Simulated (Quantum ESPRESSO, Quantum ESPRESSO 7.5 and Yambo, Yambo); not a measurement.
**Beyond one shot: HgIBr (1T monolayer (Janus))**

Wanted: G0W0 and self-consistent gaps of HgIBr (1T monolayer (Janus)).

Main program and level: Quantum ESPRESSO 7.5 and Yambo 5.3.0; PBE and many-body steps on it, plane waves.

This is a report of a sequence of runs, with most program output left out.

## (1) Set-up

The cell holds 3 atoms: 1 Hg, 1 Br and 1 I. Cell: a = 4.264 Å, b = 4.264 Å, c = 15.000 Å, α = 90.0°, β = 90.0°, γ = 120.0°. Vacuum lies along c.

The structure was relaxed with PBE. The runs that relaxed it are not among those shown. Spin-orbit coupling is left out unless a step names it.

## (2) Empty states on the mesh, 6×6×1 mesh, 98 bands

This step: Quantum ESPRESSO 7.5; DFT, PBE, plane waves, norm-conserving pseudopotentials.

The sums over transitions need many empty states on a uniform mesh; this step solves for them.

File pw.in:

```
&control
  calculation = 'nscf'
  prefix = 'x'
  outdir = 'o'
  pseudo_dir = 'pseudo'
/
&system
  ibrav = 0
  nat = 3
  ntyp = 3
  ecutwfc = 76.0
  nbnd = 98
  force_symmorphic = .true.
/
&electrons
  conv_thr = 1e-9
  electron_maxstep = 80
  diago_full_acc = .true.
  diago_thr_init = 5e-6
/
ATOMIC_SPECIES
  Hg 200.59 Hg.upf
  Br 79.904 Br.upf
  I 126.9 I.upf
CELL_PARAMETERS angstrom
  4.2644372439 0.0000000000 0.0000000000
  -2.1322186220 3.6931109861 0.0000000000
  0.0000000000 0.0000000000 15.0000000000
ATOMIC_POSITIONS crystal
  Hg 0.0000000000 0.0000000000 0.5049140679
  Br 0.3333333333 0.6666666667 0.6077912172
  I 0.6666666667 0.3333333333 0.3872947150
K_POINTS automatic
  6 6 1 0 0 0
```

The run is started by

```bash
$ OMP_NUM_THREADS=1 mpirun -n 4 pw.x -nk 4 -in pw.in > pw.out
```

It took 47 s on 4 MPI ranks of Arm Neoverse V1, shared host; peak memory 0.99 GiB.

Numbers from this step:

```
gap                                                           : 1.642 eV
k of the valence top                                          : 0, 0, 0
k of the conduction bottom                                    : 0, -0.5, 0
least direct gap                                              : 1.657 eV
k points computed                                             : 7
lowest point of the top converged band, above the valence top : 26.27 eV
```

On this mesh the gap is 1.642 eV.

The density comes from a self-consistent run that is not shown.

## (3) Conversion and set-up

This step: Yambo 5.3.0; conversion and set-up on PBE, plane waves, norm-conserving pseudopotentials.

The states are converted to the many-body program's format and the q mesh is built.

The run is started by

```bash
$ (cd o/x.save; p2y > p2y.log; mv SAVE ../..); yambo > setup.log
```

## (4) G0W0

Now the one-shot GW correction: screening in the RPA, then the self-energy of the levels asked for.

This step: G0W0 on PBE, plane waves, norm-conserving pseudopotentials.

File gw1.in:

```
HF_and_locXC
gw0
dyson
ppa
em1d
rim_cut
rim_w
RandQpts= 3000000
RandGvec= 100 RL
CUTGeo= "slab z"
RandGvecW= 9 RL
EXXRLvcs= 76 Ry
VXCRLvcs= 304 Ry
Chimod= "HARTREE"
% BndsRnXp
 1 | 98 |
%
NGsBlkXp= 5.5 Ry
% LongDrXp
 1 | 1 | 0 |
%
% GbndRnge
 1 | 98 |
%
DysSolver= "n"
ExtendOut
PPAPntXp= 27.21138 eV
% QPkrange
 1 | 7 | 22 | 36 |
%
```

The run is started by

```bash
$ OMP_NUM_THREADS=1 mpirun -n 4 yambo -F gw1.in -J gw1 -C gw1 > gw1.log
```

Numbers from this step:

```
G0W0 gap on the mesh                         : 3.091 eV
starting gap on the mesh                     : 1.642 eV
k of the valence top                         : 0, 0, 0
k of the conduction bottom                   : 0, 0, 0
least direct G0W0 gap on the computed points : 3.091 eV
Z at the valence top                         : 0.7844
Z at the conduction bottom                   : 0.8107
```

The gap on the mesh goes from 1.64 eV to 3.09 eV, a correction of +1.45 eV.

## (5) evGW0, cycle 1

This step: evGW0 on PBE, plane waves, norm-conserving pseudopotentials.

gw2.in, as its differences from gw1.in of step 4:

```diff
@@ -30 +30,2 @@
 %
+GfnQPdb= "E < ./gw1/ndb.QP"
```

The run is started by

```bash
$ OMP_NUM_THREADS=1 mpirun -n 4 yambo -F gw2.in -J gw2,gw1_W -C gw2 > gw2.log
```

This step gave:

```yaml
quasiparticle_gap_on_the_mesh: 3.270 eV
gap_of_the_density_functional_on_the_mesh: 1.642 eV
k_of_the_valence_top: 0, 0, 0
k_of_the_conduction_bottom: 0, 0, 0
least_direct_quasiparticle_gap_on_the_computed_points: 3.270 eV
z_at_the_valence_top: 0.7917
z_at_the_conduction_bottom: 0.8319
```

Against G0W0 in Yambo (6×6×1 mesh, 98 bands, screening to 74.8 eV, Godby-Needs plasmon pole), the gap moves by +0.179 eV.

The program's own table gives 3.511 eV, which is too large where the input levels are shifted: this version takes Σc at the unshifted level E₀, yet steps from the shifted one. The value above is the Newton step from E₀, E₀ + Z(Σc + Σx − Vxc), rebuilt from the printed columns.

## (6) evGW0, cycle 2

The corrected levels of the last cycle go back in.

gw3.in, as its differences from gw2.in of step 5:

```diff
@@ -30,2 +30,2 @@
 %
-GfnQPdb= "E < ./gw1/ndb.QP"
+GfnQPdb= "E < ./gw2_fix/ndb.QP"
```

The run is started by

```bash
$ OMP_NUM_THREADS=1 mpirun -n 4 yambo -F gw3.in -J gw3,gw1_W -C gw3 > gw3.log
```

Numbers from this step:

- quasiparticle gap on the mesh: 3.291 eV
- gap of the density functional on the mesh: 1.642 eV
- k of the valence top: 0, 0, 0
- k of the conduction bottom: 0, 0, 0
- least direct quasiparticle gap on the computed points: 3.291 eV

Against the cycle before, the gap moves by +0.021 eV.

The program's own table gives 3.559 eV, which is too large where the input levels are shifted: this version takes Σc at the unshifted level E₀, yet steps from the shifted one. The value above is the Newton step from E₀, E₀ + Z(Σc + Σx − Vxc), rebuilt from the printed columns.

## (7) evGW0, cycle 3

gw4.in, as its differences from gw3.in of step 6:

```diff
@@ -30,2 +30,2 @@
 %
-GfnQPdb= "E < ./gw2_fix/ndb.QP"
+GfnQPdb= "E < ./gw3_fix/ndb.QP"
```

The run is started by

```bash
$ OMP_NUM_THREADS=1 mpirun -n 4 yambo -F gw4.in -J gw4,gw1_W -C gw4 > gw4.log
```

Numbers from this step:

```yaml
quasiparticle_gap_on_the_mesh: 3.294 eV
gap_of_the_density_functional_on_the_mesh: 1.642 eV
k_of_the_valence_top: 0, 0, 0
k_of_the_conduction_bottom: 0, 0, 0
least_direct_quasiparticle_gap_on_the_computed_points: 3.294 eV
```

Against the cycle before, the gap moves by +0.003 eV.

The program's own table gives 3.564 eV, which is too large where the input levels are shifted: this version takes Σc at the unshifted level E₀, yet steps from the shifted one. The value above is the Newton step from E₀, E₀ + Z(Σc + Σx − Vxc), rebuilt from the printed columns.

## (8) The runs together

```tsv
run	mesh	bands	screening cutoff (eV)	DFT gap (eV)	gap on the mesh (eV)	direct (eV)
G0W0	6×6×1	98	74.8	1.642	3.091	3.091
evGW0, cycle 1	6×6×1	98	74.8	1.642	3.270	3.270
evGW0, cycle 2	6×6×1	98	74.8	1.642	3.291	3.291
evGW0, cycle 3	6×6×1	98	74.8	1.642	3.294	3.294
```

## (9) Outcome

```
G0W0           : 3.091 eV
evGW0, cycle 1 : 3.270 eV
evGW0, cycle 2 : 3.291 eV
evGW0, cycle 3 : 3.294 eV
known limits   : not at the basis limit; no spin-orbit coupling
```

In words: evGW0 ends at 3.29 eV, +0.20 eV from G0W0, after 3 cycles; the last moved the gap by 0.003 eV. Bands and cutoff are finite, so the gap is not at the basis limit. The miss can reach some tenths of an eV and take either sign; the mesh is an error of its own. The many-body steps are scalar-relativistic: spin-orbit coupling is not in them.

[Paths, hosts, dates, memory and timing lines, banners, echoed tables and standing remarks are left out of the program output.]

[Logs are printed without paths, hosts, clocks, repeated set-up lines and the standing remarks that a program may print on its own settings, such as how far it seeks lower states.]

[Runs of the session that timed out or met a known fault of the program may be left out.]

[Hosts, paths, dates, database ids (printed as entryN), source tags and the programs' standing remarks are cut or masked in the printed files.]
